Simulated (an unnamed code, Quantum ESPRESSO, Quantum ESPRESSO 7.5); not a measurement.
## Conductance against width: vacuum gaps between two Na(100) faces

How fast does transmission decay with width? The series: vacuum gaps between two Na(100) faces.

Method: plane-wave DFT, PBE, GBRV ultrasoft pseudopotentials (cross-check by the unnamed code with PAW datasets), in Quantum ESPRESSO 7.5.

## Step 1: Set-up

The cell holds 16 atoms: 16 Na. Its edges and angles: a = 4.200 Å, b = 4.200 Å, c = 35.500 Å, α = 90.0°, β = 90.0°, γ = 90.0°. It derives from Na. Regions: left lead, 8 atoms (8 Na); right lead, 8 atoms (8 Na). The structure is stacked along c, and the current runs across the ab planes.

## Step 2: Self-consistent run, 4 Å

One periodic cell holds a stretch of lead, the junction and more lead; the atoms stay as built.

j0.scf.in

```
&control
  prefix = 'j0.scf'
  outdir = './out'
  pseudo_dir = './pseudo'
  calculation = 'scf'
  tprnfor = .true.
/
&system
  ibrav = 0
  nat = 16
  ntyp = 1
  ecutwfc = 40
  ecutrho = 200
  occupations = 'smearing'
  smearing = 'mv'
  degauss = 0.01
/
&electrons
  conv_thr = 1e-07
  mixing_beta = 0.25
  electron_maxstep = 120
  mixing_mode = 'local-TF'
/
ATOMIC_SPECIES
  Na  22.9898  na_pbe_v1.5.uspp.F.UPF
CELL_PARAMETERS angstrom
  4.20000000000000 0.00000000000000 0.00000000000000
  0.00000000000000 4.20000000000000 0.00000000000000
  0.00000000000000 0.00000000000000 35.50000000000000
ATOMIC_POSITIONS crystal
  Na  0.000000000000 0.000000000000 0.000000000000
  Na  0.500000000000 0.500000000000 0.059154929577
  Na  0.000000000000 0.000000000000 0.118309859155
  Na  0.500000000000 0.500000000000 0.177464788732
  Na  0.000000000000 0.000000000000 0.236619718310
  Na  0.500000000000 0.500000000000 0.295774647887
  Na  0.000000000000 0.000000000000 0.354929577465
  Na  0.500000000000 0.500000000000 0.414084507042
  Na  0.000000000000 0.000000000000 0.526760563380
  Na  0.500000000000 0.500000000000 0.585915492958
  Na  0.000000000000 0.000000000000 0.645070422535
  Na  0.500000000000 0.500000000000 0.704225352113
  Na  0.000000000000 0.000000000000 0.763380281690
  Na  0.500000000000 0.500000000000 0.822535211268
  Na  0.000000000000 0.000000000000 0.881690140845
  Na  0.500000000000 0.500000000000 0.940845070423
K_POINTS automatic
  6 6 1 0 0 0
```

Run with:

```sh
> OMP_NUM_THREADS=1 mpirun -n 4 pw.x -nk 2 -in j0.scf.in > j0.scf.out
```

Output:

```text
Program PWSCF v.7.5 starts
[citation notice left out]

     Parallel version (MPI & OpenMP), running on       4 processor cores
     Number of MPI processes:                 4
     Threads/MPI process:                     1

     MPI processes distributed on     1 nodes
[...]
Current dimensions of program PWSCF are:
     Max number of different atomic species (ntypx) = 10
     Max number of k-points (npk) =  40000
     Max angular momentum in pseudopotentials (lmaxx) =  4
     Message from routine setup:
     using ibrav=0 with symmetry is DISCOURAGED, use correct ibrav instead

     K-points division:     npool     =       2
     R & G space division:  proc/nbgrp/npool/nimage =       2
     Subspace diagonalization in iterative solution of the eigenvalue problem:
     a serial algorithm will be used

     Parallelization info
     --------------------
     sticks:   dense  smooth     PW     G-vecs:    dense   smooth      PW
     Min         498     396    120               100816    72098   11692
     Max         499     397    121               100833    72125   11711
     Sum         997     793    241               201649   144223   23403

     Using Slab Decomposition

     bravais-lattice index     =            0
     lattice parameter (alat)  =       7.9368  a.u.
     unit-cell volume          =    4225.9420 (a.u.)^3
     number of atoms/cell      =           16
     number of atomic types    =            1
     number of electrons       =       144.00
     number of Kohn-Sham states=           86
     kinetic-energy cutoff     =      40.0000  Ry
     charge density cutoff     =     200.0000  Ry
     scf convergence threshold =      1.0E-07
     mixing beta               =       0.2500
     number of iterations used =            8  local-TF  mixing
     Exchange-correlation=  SLA  PW   PBX  PBC
                           (   1   4   3   4   0   0   0)

     celldm(1)=   7.936850  celldm(2)=   0.000000  celldm(3)=   0.000000
     celldm(4)=   0.000000  celldm(5)=   0.000000  celldm(6)=   0.000000

     crystal axes: (cart. coord. in units of alat)
               a(1) = (   1.000000   0.000000   0.000000 )
               a(2) = (   0.000000   1.000000   0.000000 )
               a(3) = (   0.000000   0.000000   8.452381 )

     reciprocal axes: (cart. coord. in units 2 pi/alat)
               b(1) = (  1.000000  0.000000  0.000000 )
               b(2) = (  0.000000  1.000000  0.000000 )
               b(3) = (  0.000000  0.000000  0.118310 )

     PseudoPot. # 1 for Na read from file:
     ./pseudo/na_pbe_v1.5.uspp.F.UPF
     Pseudo is Ultrasoft, Zval =  9.0
     Generated by new atomic code, or converted to UPF format
     Using radial grid of  819 points,  5 beta functions with:
                l(1) =   0
                l(2) =   0
                l(3) =   1
                l(4) =   1
                l(5) =   2
     Q(r) pseudized with  8 coefficients,  rinner =    1.250   1.250   1.250
                                                       1.250   1.250

     atomic species   valence    mass     pseudopotential
     Na                9.00    22.98980     Na( 1.00)

      8 Sym. Ops. (no inversion) found

   Cartesian axes

     site n.     atom                  positions (alat units)
         1        Na     tau(   1) = (   0.0000000   0.0000000   0.0000000  )
         2        Na     tau(   2) = (   0.5000000   0.5000000   0.5000000  )
         3        Na     tau(   3) = (   0.0000000   0.0000000   1.0000000  )
         4        Na     tau(   4) = (   0.5000000   0.5000000   1.5000000  )
         5        Na     tau(   5) = (   0.0000000   0.0000000   2.0000000  )
         6        Na     tau(   6) = (   0.5000000   0.5000000   2.5000000  )
         7        Na     tau(   7) = (   0.0000000   0.0000000   3.0000000  )
         8        Na     tau(   8) = (   0.5000000   0.5000000   3.5000000  )
         9        Na     tau(   9) = (   0.0000000   0.0000000   4.4523810  )
        10        Na     tau(  10) = (   0.5000000   0.5000000   4.9523810  )
        11        Na     tau(  11) = (   0.0000000   0.0000000   5.4523810  )
        12        Na     tau(  12) = (   0.5000000   0.5000000   5.9523810  )
        13        Na     tau(  13) = (   0.0000000   0.0000000   6.4523810  )
        14        Na     tau(  14) = (   0.5000000   0.5000000   6.9523810  )
        15        Na     tau(  15) = (   0.0000000   0.0000000   7.4523810  )
        16        Na     tau(  16) = (   0.5000000   0.5000000   7.9523810  )

     number of k points=    10  Marzari-Vanderbilt smearing, width (Ry)=  0.0100
                       cart. coord. in units 2pi/alat
        k(    1) = (   0.0000000   0.0000000   0.0000000), wk =   0.0555556
        k(    2) = (   0.0000000   0.1666667   0.0000000), wk =   0.2222222
        k(    3) = (   0.0000000   0.3333333   0.0000000), wk =   0.2222222
        k(    4) = (   0.0000000  -0.5000000   0.0000000), wk =   0.1111111
        k(    5) = (   0.1666667   0.1666667   0.0000000), wk =   0.2222222
        k(    6) = (   0.1666667   0.3333333   0.0000000), wk =   0.4444444
        k(    7) = (   0.1666667  -0.5000000   0.0000000), wk =   0.2222222
        k(    8) = (   0.3333333   0.3333333   0.0000000), wk =   0.2222222
        k(    9) = (   0.3333333  -0.5000000   0.0000000), wk =   0.2222222
        k(   10) = (  -0.5000000  -0.5000000   0.0000000), wk =   0.0555556

     Dense  grid:   201649 G-vectors     FFT dimensions: (  36,  36, 320)

     Smooth grid:   144223 G-vectors     FFT dimensions: (  32,  32, 288)

     Estimated max dynamical RAM per process >     274.19 MB

     Estimated total dynamical RAM >       1.02 GB

     Initial potential from superposition of free atoms

     starting charge     143.8994, renormalised to     144.0000
     Starting wfcs are   80 randomized atomic wfcs +    6 random wfcs

     total cpu time spent up to now is        2.3 secs

     per-process dynamical memory:   146.3 Mb

     Self-consistent Calculation

     iteration #  1     ecut=    40.00 Ry     beta= 0.25
     Davidson diagonalization with overlap
     ethr =  1.00E-02,  avg # of iterations =  5.7

     Threshold (ethr) on eigenvalues was too large:
     Diagonalizing with lowered threshold

     Davidson diagonalization with overlap
     ethr =  2.51E-04,  avg # of iterations =  8.0

     total cpu time spent up to now is       16.7 secs

     total energy              =   -1525.51619798 Ry
     estimated scf accuracy    <       0.36902298 Ry

     iteration #  2     ecut=    40.00 Ry     beta= 0.25
[...]
total energy              =   -1525.50624556 Ry
     estimated scf accuracy    <       0.00000113 Ry

     iteration # 10     ecut=    40.00 Ry     beta= 0.25
[...]
total energy              =   -1525.50624617 Ry
     estimated scf accuracy    <       0.00000024 Ry

     iteration # 11     ecut=    40.00 Ry     beta= 0.25
[...]
End of self-consistent calculation

          k = 0.0000 0.0000 0.0000 ( 17903 PWs)   bands (ev):

   -51.9191 -51.9191 -51.6448 -51.6448 -51.6430 -51.6430 -51.6274 -51.6274
   -51.6229 -51.6229 -51.6116 -51.6098 -51.6085 -51.6085 -51.5727 -51.5727
   -23.8378 -23.8371 -23.8344 -23.8344 -23.8343 -23.8343 -23.5747 -23.5747
   -23.5703 -23.5703 -23.5703 -23.5703 -23.5633 -23.5633 -23.5576 -23.5576
   -23.5576 -23.5576 -23.5500 -23.5498 -23.5482 -23.5482 -23.5469 -23.5469
   -23.5465 -23.5465 -23.5455 -23.5455 -23.5454 -23.5454 -23.5389 -23.5340
   -23.5340 -23.5316 -23.5285 -23.5277 -23.5277 -23.5261 -23.5261 -23.5228
   -23.5212 -23.5212 -23.4951 -23.4950 -23.4897 -23.4897 -23.4897 -23.4897
    -1.8618  -1.7658  -1.6486  -1.3918  -1.1913  -0.7584  -0.5540   0.1151
     0.2737   1.2097   1.2880   2.5082   2.5096   3.9427   3.9704   5.4867
     5.5524   5.9396   6.0306   6.1506   6.3165   6.3166

          k = 0.0000 0.1667 0.0000 ( 17974 PWs)   bands (ev):

   -51.9191 -51.9190 -51.6447 -51.6447 -51.6431 -51.6431 -51.6274 -51.6273
   -51.6228 -51.6228 -51.6115 -51.6099 -51.6085 -51.6085 -51.5727 -51.5727
   -23.8377 -23.8371 -23.8357 -23.8356 -23.8343 -23.8342 -23.5754 -23.5754
   -23.5728 -23.5728 -23.5691 -23.5691 -23.5623 -23.5623 -23.5587 -23.5587
   -23.5579 -23.5579 -23.5520 -23.5508 -23.5495 -23.5492 -23.5468 -23.5466
   -23.5465 -23.5464 -23.5464 -23.5459 -23.5458 -23.5454 -23.5374 -23.5364
   -23.5335 -23.5299 -23.5294 -23.5277 -23.5275 -23.5273 -23.5265 -23.5225
   -23.5221 -23.5218 -23.4946 -23.4946 -23.4907 -23.4907 -23.4901 -23.4901
    -1.6176  -1.5220  -1.4054  -1.1497  -0.9500  -0.5189  -0.3154   0.3511
     0.5086   1.4405   1.5171   2.7242   2.7255   3.9022   3.9070   3.9403
     4.2227   4.4417   4.4886   4.6170   5.0017   5.2071

          k = 0.0000 0.3333 0.0000 ( 18026 PWs)   bands (ev):

   -51.9190 -51.9190 -51.6443 -51.6443 -51.6434 -51.6434 -51.6273 -51.6273
   -51.6227 -51.6227 -51.6111 -51.6102 -51.6085 -51.6085 -51.5727 -51.5726
   -23.8383 -23.8382 -23.8374 -23.8370 -23.8340 -23.8339 -23.5779 -23.5779
   -23.5758 -23.5758 -23.5660 -23.5660 -23.5620 -23.5620 -23.5604 -23.5604
   -23.5593 -23.5593 -23.5552 -23.5550 -23.5523 -23.5516 -23.5478 -23.5478
   -23.5466 -23.5466 -23.5462 -23.5462 -23.5437 -23.5432 -23.5387 -23.5371
   -23.5322 -23.5312 -23.5294 -23.5278 -23.5276 -23.5275 -23.5272 -23.5259
   -23.5218 -23.5218 -23.4938 -23.4938 -23.4924 -23.4924 -23.4908 -23.4908
    -0.8918  -0.7975  -0.6824  -0.4299  -0.2322   0.1931   0.3945   1.0512
     1.2062   1.9164   2.0042   2.0882   2.1366   2.1729   2.3403   2.5240
     3.0047   3.2194   3.4941   3.5049   3.8485   3.9988

          k = 0.0000-0.5000 0.0000 ( 18020 PWs)   bands (ev):

   -51.9190 -51.9190 -51.6439 -51.6439 -51.6437 -51.6437 -51.6273 -51.6273
   -51.6227 -51.6227 -51.6107 -51.6107 -51.6085 -51.6085 -51.5726 -51.5726
   -23.8395 -23.8395 -23.8371 -23.8371 -23.8338 -23.8338 -23.5793 -23.5793
   -23.5771 -23.5771 -23.5630 -23.5630 -23.5618 -23.5618 -23.5615 -23.5615
   -23.5615 -23.5614 -23.5568 -23.5568 -23.5532 -23.5532 -23.5481 -23.5481
   -23.5469 -23.5469 -23.5463 -23.5463 -23.5418 -23.5418 -23.5391 -23.5391
   -23.5300 -23.5300 -23.5298 -23.5297 -23.5279 -23.5279 -23.5275 -23.5275
   -23.5218 -23.5218 -23.4934 -23.4934 -23.4932 -23.4932 -23.4911 -23.4911
     0.2965   0.2965   0.3885   0.3885   0.5016   0.5016   0.7475   0.7475
     0.9438   0.9438   1.3557   1.3557   1.5556   1.5556   2.1015   2.1015
     2.4971   2.4971   3.3023   3.3023   3.4207   3.4207

          k = 0.1667 0.1667 0.0000 ( 18039 PWs)   bands (ev):

   -51.9190 -51.9190 -51.6445 -51.6445 -51.6432 -51.6432 -51.6273 -51.6273
   -51.6228 -51.6228 -51.6113 -51.6100 -51.6085 -51.6085 -51.5727 -51.5727
   -23.8375 -23.8371 -23.8356 -23.8355 -23.8355 -23.8355 -23.5754 -23.5754
   -23.5722 -23.5722 -23.5718 -23.5718 -23.5609 -23.5609 -23.5599 -23.5599
   -23.5585 -23.5585 -23.5520 -23.5504 -23.5500 -23.5497 -23.5483 -23.5477
   -23.5477 -23.5476 -23.5463 -23.5463 -23.5458 -23.5457 -23.5369 -23.5355
   -23.5351 -23.5296 -23.5292 -23.5290 -23.5288 -23.5268 -23.5265 -23.5231
   -23.5226 -23.5215 -23.4944 -23.4944 -23.4912 -23.4912 -23.4906 -23.4906
    -1.3746  -1.2794  -1.1633  -0.9087  -0.7097  -0.2805  -0.0778   0.5859
     0.7425   1.6699   1.7450   2.9384   2.9418   3.9138   3.9989   4.1088
     4.1723   4.1765   4.3355   4.4173   4.5360   4.7433

          k = 0.1667 0.3333 0.0000 ( 18058 PWs)   bands (ev):

   -51.9190 -51.9190 -51.6442 -51.6442 -51.6434 -51.6434 -51.6273 -51.6273
   -51.6227 -51.6227 -51.6110 -51.6103 -51.6085 -51.6085 -51.5726 -51.5726
   -23.8382 -23.8381 -23.8372 -23.8369 -23.8353 -23.8352 -23.5773 -23.5773
   -23.5749 -23.5749 -23.5700 -23.5700 -23.5631 -23.5630 -23.5599 -23.5599
   -23.5583 -23.5583 -23.5538 -23.5534 -23.5526 -23.5510 -23.5492 -23.5489
   -23.5480 -23.5478 -23.5475 -23.5463 -23.5451 -23.5451 -23.5389 -23.5358
   -23.5340 -23.5315 -23.5300 -23.5298 -23.5275 -23.5270 -23.5266 -23.5248
   -23.5227 -23.5221 -23.4942 -23.4942 -23.4925 -23.4925 -23.4913 -23.4913
    -0.6521  -0.5582  -0.4435  -0.1922   0.0050   0.4282   0.6291   1.2823
     1.4367   2.1396   2.2265   2.3116   2.3589   2.3956   2.5603   2.7435
     3.2207   3.4374   3.6920   3.7047   4.0572   4.2108

[...]
the Fermi energy is     1.3671 ev

!    total energy              =   -1525.50624679 Ry
     estimated scf accuracy    <       0.00000005 Ry
     smearing contrib. (-TS)   =      -0.00058849 Ry
     internal energy E=F+TS    =   -1525.50565830 Ry

     The total energy is F=E-TS. E is the sum of the following terms:
     one-electron contribution =   -1560.71442083 Ry
     hartree contribution      =     785.20148053 Ry
     xc contribution           =    -228.91907260 Ry
     ewald contribution        =    -521.07364540 Ry

     convergence has been achieved in  11 iterations

     Forces acting on atoms (cartesian axes, Ry/au):

     atom    1 type  1   force =     0.00000000    0.00000000    0.00010682
     atom    2 type  1   force =     0.00000000    0.00000000   -0.00035979
     atom    3 type  1   force =     0.00000000    0.00000000    0.00091195
     atom    4 type  1   force =     0.00000000    0.00000000   -0.00038288
     atom    5 type  1   force =     0.00000000    0.00000000   -0.00064947
     atom    6 type  1   force =     0.00000000    0.00000000    0.00019785
     atom    7 type  1   force =     0.00000000    0.00000000   -0.00047589
     atom    8 type  1   force =     0.00000000    0.00000000    0.00579282
     atom    9 type  1   force =     0.00000000    0.00000000   -0.00579821
     atom   10 type  1   force =     0.00000000    0.00000000    0.00047429
     atom   11 type  1   force =     0.00000000    0.00000000   -0.00019736
     atom   12 type  1   force =     0.00000000    0.00000000    0.00065240
     atom   13 type  1   force =     0.00000000    0.00000000    0.00037987
     atom   14 type  1   force =     0.00000000    0.00000000   -0.00091044
     atom   15 type  1   force =     0.00000000    0.00000000    0.00036816
     atom   16 type  1   force =     0.00000000    0.00000000   -0.00011012

     Total force =     0.008414     Total SCF correction =     0.000415

[...]
=------------------------------------------------------------------------------=
   JOB DONE.
=------------------------------------------------------------------------------=
```

Elapsed: 80 s, on 4 MPI ranks of Arm Neoverse V2, shared host; peak memory 1 GiB.

Numbers from this step:

```
free energy  : -20755.5699 eV
Fermi energy : 1.367 eV
```

The run needed 11 iterations to bring the estimated error under 1e-07 Ry; the largest force on any atom, held or free, is 0.15 eV/Å.

[end of part 1 of 4]

[Logs are printed without paths, hosts, clocks, repeated set-up lines and the standing remarks that a program may print on its own settings, such as how far it seeks lower states.]

[Hosts, paths, dates, database ids (printed as entryN), source tags and the programs' standing remarks are cut or masked in the printed files.]

[Maps of the electrostatic potential energy from the unnamed code leave out the sawtooth potential of an applied field or a dipole correction, so their vacuum need not be flat; planar profiles and work functions include it.]
